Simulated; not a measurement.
# MoSSe/MoSSe (bilayer of trigonal-prismatic sheets): band edges against the vacuum level

How far do hybrids and GW move each band edge of MoSSe/MoSSe (bilayer of trigonal-prismatic sheets) on an absolute scale?

Main program and level: unnamed code; density functionals and G0W0, plane waves, PAW, Coulomb interaction cut off across the vacuum.

Report form: the programs' logs are mostly left out.

## Step 1: Set-up

The cell holds 6 atoms: 2 Mo, 2 S and 2 Se. Cell: a = 3.217 Å, b = 3.217 Å, c = 41.900 Å, α = 90.0°, β = 90.0°, γ = 120.0°. Regions: layer 1 (MoSSe), 3 atoms (1 Mo, 1 S and 1 Se); layer 2 (MoSSe), 3 atoms (1 Mo, 1 S and 1 Se). Vacuum lies along c.

The structure was relaxed with PBE-D3(BJ). The runs that relaxed it are not among those shown. The Coulomb interaction is cut off across the vacuum.

## Step 2: PBE, 9×9×1 mesh

Levels along a band path, at the cheap level, show where the edges lie and whether the meshes to come will hold them.

This step: DFT, PBE, plane waves, PAW; PAW set soft_1.

Input file input.yaml:

```yaml
crystal:
  lattice:
    - [3.216814335, 0.0, 0.0]
    - [-1.6084071675, 2.7858429333, 0.0]
    - [0.0, 0.0, 41.9]
  atoms:
    - { symbol: Mo, position: [0.3333333333, 0.6666666667, 0.4295012401] }
    - { symbol: S, position: [0.6666666667, 0.3333333333, 0.4660014567] }
    - { symbol: Se, position: [0.6666666667, 0.3333333333, 0.388706206] }
    - { symbol: Mo, position: [0.6666666667, 0.3333333333, 0.5705244243] }
    - { symbol: S, position: [0.0, 0.0, 0.5339944824] }
    - { symbol: Se, position: [0.0, 0.0, 0.611293794] }
  periodic: [true, true, false]
kpoints:
  mp_grid: { grid: [9, 9, 1] }
  band_path:
    path:
      - [0, 0, 0]
      - [0.5, 0, 0]
      - [0.3333333333333, 0.3333333333333, 0]
      - [0, 0, 0]
    npoints: 10
hamiltonian:
  xc: pbe
  pseudopotentials: { kind: paw, paw: { folder: soft_1 } }
scf:
  occupations: { method: fermi_dirac, width: 0.02 }
  n_extra_bands: 6
output:
  eigenvalues: true
  write_density: true
  write_potential: true
  elf: true
  volumetric_format: npy
```

Started as:

```sh
dft run input.yaml --threads 4 --pin off --max-ram 17510MiB --backend cpu --events-out ev --progress --plain --runs-dir out
```

The job ended after 19 s (4 threads of Intel Xeon Platinum 8375C at 2.90GHz (Ice Lake), shared host; peak memory 0.87 GiB).

Numbers from this step:

```
filled bands                    : 36
gap                             : 0.8312 eV
valence top at                  : Γ
conduction bottom at            : k = (0.167, 0.167, 0.000)
least direct gap                : 1.575 eV
cell height                     : 41.90 Å
thickness between outer atoms   : 9.326 Å
ionisation potential (top face) : 4.439 eV
electron affinity (top face)    : 3.608 eV
```

The gap is indirect, with the least direct gap 0.74 eV higher.

Table of planar mean of the electrostatic potential energy by height above the sheet's middle:

| height above the sheet's middle (Å) | planar mean of the electrostatic potential energy (eV) |
| --- | --- |
| -11.5 | 0.0464 |
| -11.0 | 0.0464 |
| -10.5 | 0.0464 |
| -10.0 | 0.0464 |
| -9.5 | 0.0463 |
| -9.0 | 0.0462 |
| -8.5 | 0.0456 |
| -8.0 | 0.0434 |
| -7.5 | 0.0337 |
| -7.0 | -0.00703 |
| -6.5 | -0.190 |
| -6.0 | -1.01 |
| -5.5 | -4.78 |
| -5.0 | -8.63 |
| -4.5 | -8.87 |
| -4.0 | -10.2 |
| -3.5 | -15.3 |
| -3.0 | -22.2 |
| -2.5 | -17.2 |
| -2.0 | -11.9 |
| -1.5 | -13.3 |
| -1.0 | -9.94 |
| -0.5 | -2.16 |
| 0.0 | -0.364 |
| 0.5 | -2.21 |
| 1.0 | -10.0 |
| 1.5 | -13.4 |
| 2.0 | -11.9 |
| 2.5 | -17.3 |
| 3.0 | -22.3 |
| 3.5 | -15.4 |
| 4.0 | -10.3 |
| 4.5 | -8.97 |
| 5.0 | -8.72 |
| 5.5 | -4.88 |
| 6.0 | -1.10 |
| 6.5 | -0.283 |
| 7.0 | -0.0999 |
| 7.5 | -0.0591 |
| 8.0 | -0.0494 |
| 8.5 | -0.0471 |
| 9.0 | -0.0466 |
| 9.5 | -0.0465 |
| 10.0 | -0.0464 |
| 10.5 | -0.0464 |
| 11.0 | -0.0464 |
| 11.5 | -0.0464 |

## Step 3: HSE06, 6×6×1 mesh

The screened hybrid is the usual rung above semilocal functionals: a quarter of exact exchange, cut off beyond a few ångström.

This step: DFT, HSE06, plane waves, PAW; PAW set soft_1.

input.yaml, the sections that differ from step 2:

```yaml
kpoints:
  mp_grid: { grid: [6, 6, 1] }
  band_path:
    path:
      - [0.0, 0.0, 0.0]
      - [0.5, 0.0, 0.0]
      - [0.3333333333, 0.3333333333, 0.0]
      - [0.1666666667, 0.1666666667, 0.0]
    npoints: 1
hamiltonian:
  xc: hse06
  pseudopotentials: { kind: paw, paw: { folder: soft_1 } }
scf:
  occupations: { method: fixed }
  n_extra_bands: 6
# crystal, output: as in step 2
```

Wall time 3.1 min (4 threads); peak memory 5.8 GiB.

Numbers from this step:

```yaml
gap: 1.343 eV
valence_top_at: Γ
conduction_bottom_at: K
least_direct_gap: 2.046 eV
cell_height: 41.90 Å
thickness_between_outer_atoms: 9.326 Å
ionisation_potential_top_face: 4.846 eV
electron_affinity_top_face: 3.504 eV
exact_exchange_fraction: 0.25
```

The gap stands +0.51 eV against PBE, and the conduction bottom moves to (0.333, 0.333, 0.000).

## Step 4: G0W0@PBE, 259 bands, 6×6×1 mesh

G0W0 replaces the xc potential by the self-energy, built once from these orbitals. Only a window of levels is corrected, while the sums run over the empty bands that the input names. This step takes PAW set soft_1 files.

This step: G0W0 on PBE, plane waves, PAW; PAW set soft_1.

input.yaml, as its differences from that of step 3:

```diff
@@ -15,11 +15,4 @@
   mp_grid: { grid: [6, 6, 1] }
-  band_path:
-    path:
-      - [0.0, 0.0, 0.0]
-      - [0.5, 0.0, 0.0]
-      - [0.3333333333, 0.3333333333, 0.0]
-      - [0.1666666667, 0.1666666667, 0.0]
-    npoints: 1
 hamiltonian:
-  xc: hse06
+  xc: pbe
   pseudopotentials: { kind: paw, paw: { folder: soft_1 } }
@@ -27,8 +20,7 @@
   occupations: { method: fixed }
-  n_extra_bands: 6
-output:
-  eigenvalues: true
-  write_density: true
-  write_potential: true
-  elf: true
-  volumetric_format: npy
+gw:
+  n_empty_bands: 223
+  ecut_chi: 41
+  qp_bands: [v2, c2]
+  qp_kpoints: band_edges
+  screening: { model: contour_deformation }
```

Run time: 1.9 min. Hardware: 4 threads; peak memory 2.6 GiB.

This step gave:

```
bands summed                                 : 259
plane waves in the screening matrix          : 229
G0W0 gap on the mesh                         : 1.220 eV
k of the valence top                         : 0, 0, 0
k of the conduction bottom                   : 0.1667, 0.1667, 0
starting gap on the mesh                     : 0.8327 eV
least direct G0W0 gap on the computed points : 2.162 eV
```

The gap on the mesh goes from 0.83 eV to 1.22 eV, a correction of +0.39 eV. Between the two edge states, bare exchange in place of the xc potential would open the gap by 4.81 eV, and correlation takes back 4.43 eV.

## Step 5: G0W0@PBE, 589 bands, 6×6×1 mesh

Another rung: the empty bands reach about as high as the screening cutoff, so the two stay in balance.

input.yaml, as its differences from that of step 4:

```diff
@@ -20,5 +20,6 @@
   occupations: { method: fixed }
+  convergence: { dr2_threshold: 1.0e-10 }
 gw:
-  n_empty_bands: 223
-  ecut_chi: 41
+  n_empty_bands: 553
+  ecut_chi: 75.0
   qp_bands: [v2, c2]
```

It took 9.6 min on 4 threads; peak memory 6.9 GiB; 34 min of CPU time.

Numbers from this step:

- bands summed: 589
- plane waves in the screening matrix: 539
- G0W0 gap on the mesh: 1.286 eV
- k of the valence top: 0, 0, 0
- k of the conduction bottom: 0.1667, 0.1667, 0
- starting gap on the mesh: 0.8328 eV
- least direct G0W0 gap on the computed points: 2.139 eV

Against the run with 6×6×1 mesh, 223 empty bands, screening to 41 eV, PAW set soft_1 files, the gap moves by +0.07 eV.

## Step 6: Edges on one scale

Energies in eV below the vacuum level of the top face. Times are wall times on 4 threads of Intel Xeon Platinum 8375C at 2.90GHz (Ice Lake), shared host, good to a factor of about two.

| level | mesh | ionisation potential | electron affinity | difference | time |
| --- | --- | --- | --- | --- | --- |
| PBE | 9×9×1 | 4.44 | 3.61 | 0.83 | 19 s |
| HSE06 | 6×6×1 | 4.85 | 3.50 | 1.34 | 3.1 min |
| G0W0@PBE, 259 bands | 6×6×1 | 4.02 | 2.80 | 1.22 | 1.9 min |
| G0W0@PBE, 589 bands | 6×6×1 | 4.38 | 3.09 | 1.29 | 9.6 min |

## Step 7: Results

| Quantity | Value |
| --- | --- |
| PBE | IP 4.44 eV, EA 3.61 eV |
| HSE06 | IP 4.85 eV, EA 3.50 eV |
| G0W0@PBE, 589 bands (short of the band limit) | IP 4.38 eV, EA 3.09 eV |
| estimated G0W0 limit | IP 4.66 eV, EA 3.32 eV |
| known limits | not at the basis limit; coarse mesh for a sheet; no spin-orbit coupling |

What this shows: From 259 to 589 bands the ionisation potential grows by +0.36 eV while the gap changes by +0.07 eV. A line in one over the bands estimates limits of 4.66 eV and 3.32 eV. Against PBE, G0W0 at that limit moves the valence edge by −0.22 eV and the conduction edge by +0.29 eV. The sheet has a dipole: the vacuum levels of its two faces differ (by 0.09 eV in one of the runs), so the bottom face's values shift. Absolute G0W0 levels, the valence edge above all, usually converge more slowly with bands than the gap, and all values hold for this one mesh. The mesh in the plane is coarse for a sheet; gap and any exciton binding can still move on denser ones. The many-body steps are scalar-relativistic: spin-orbit coupling is not in them.

[Paths, hosts, dates, memory and timing lines, banners, echoed tables and standing remarks are left out of the program output.]

[Logs are printed without paths, hosts, clocks, repeated set-up lines and the standing remarks that a program may print on its own settings, such as how far it seeks lower states.]

[Runs of the session that timed out or met a known fault of the program may be left out.]

[Cells called generated may have been cut or substituted from an entry of the Crystallography Open Database or the Materials Project.]

[Hosts, paths, dates, database ids (printed as entryN), source tags and the programs' standing remarks are cut or masked in the printed files.]
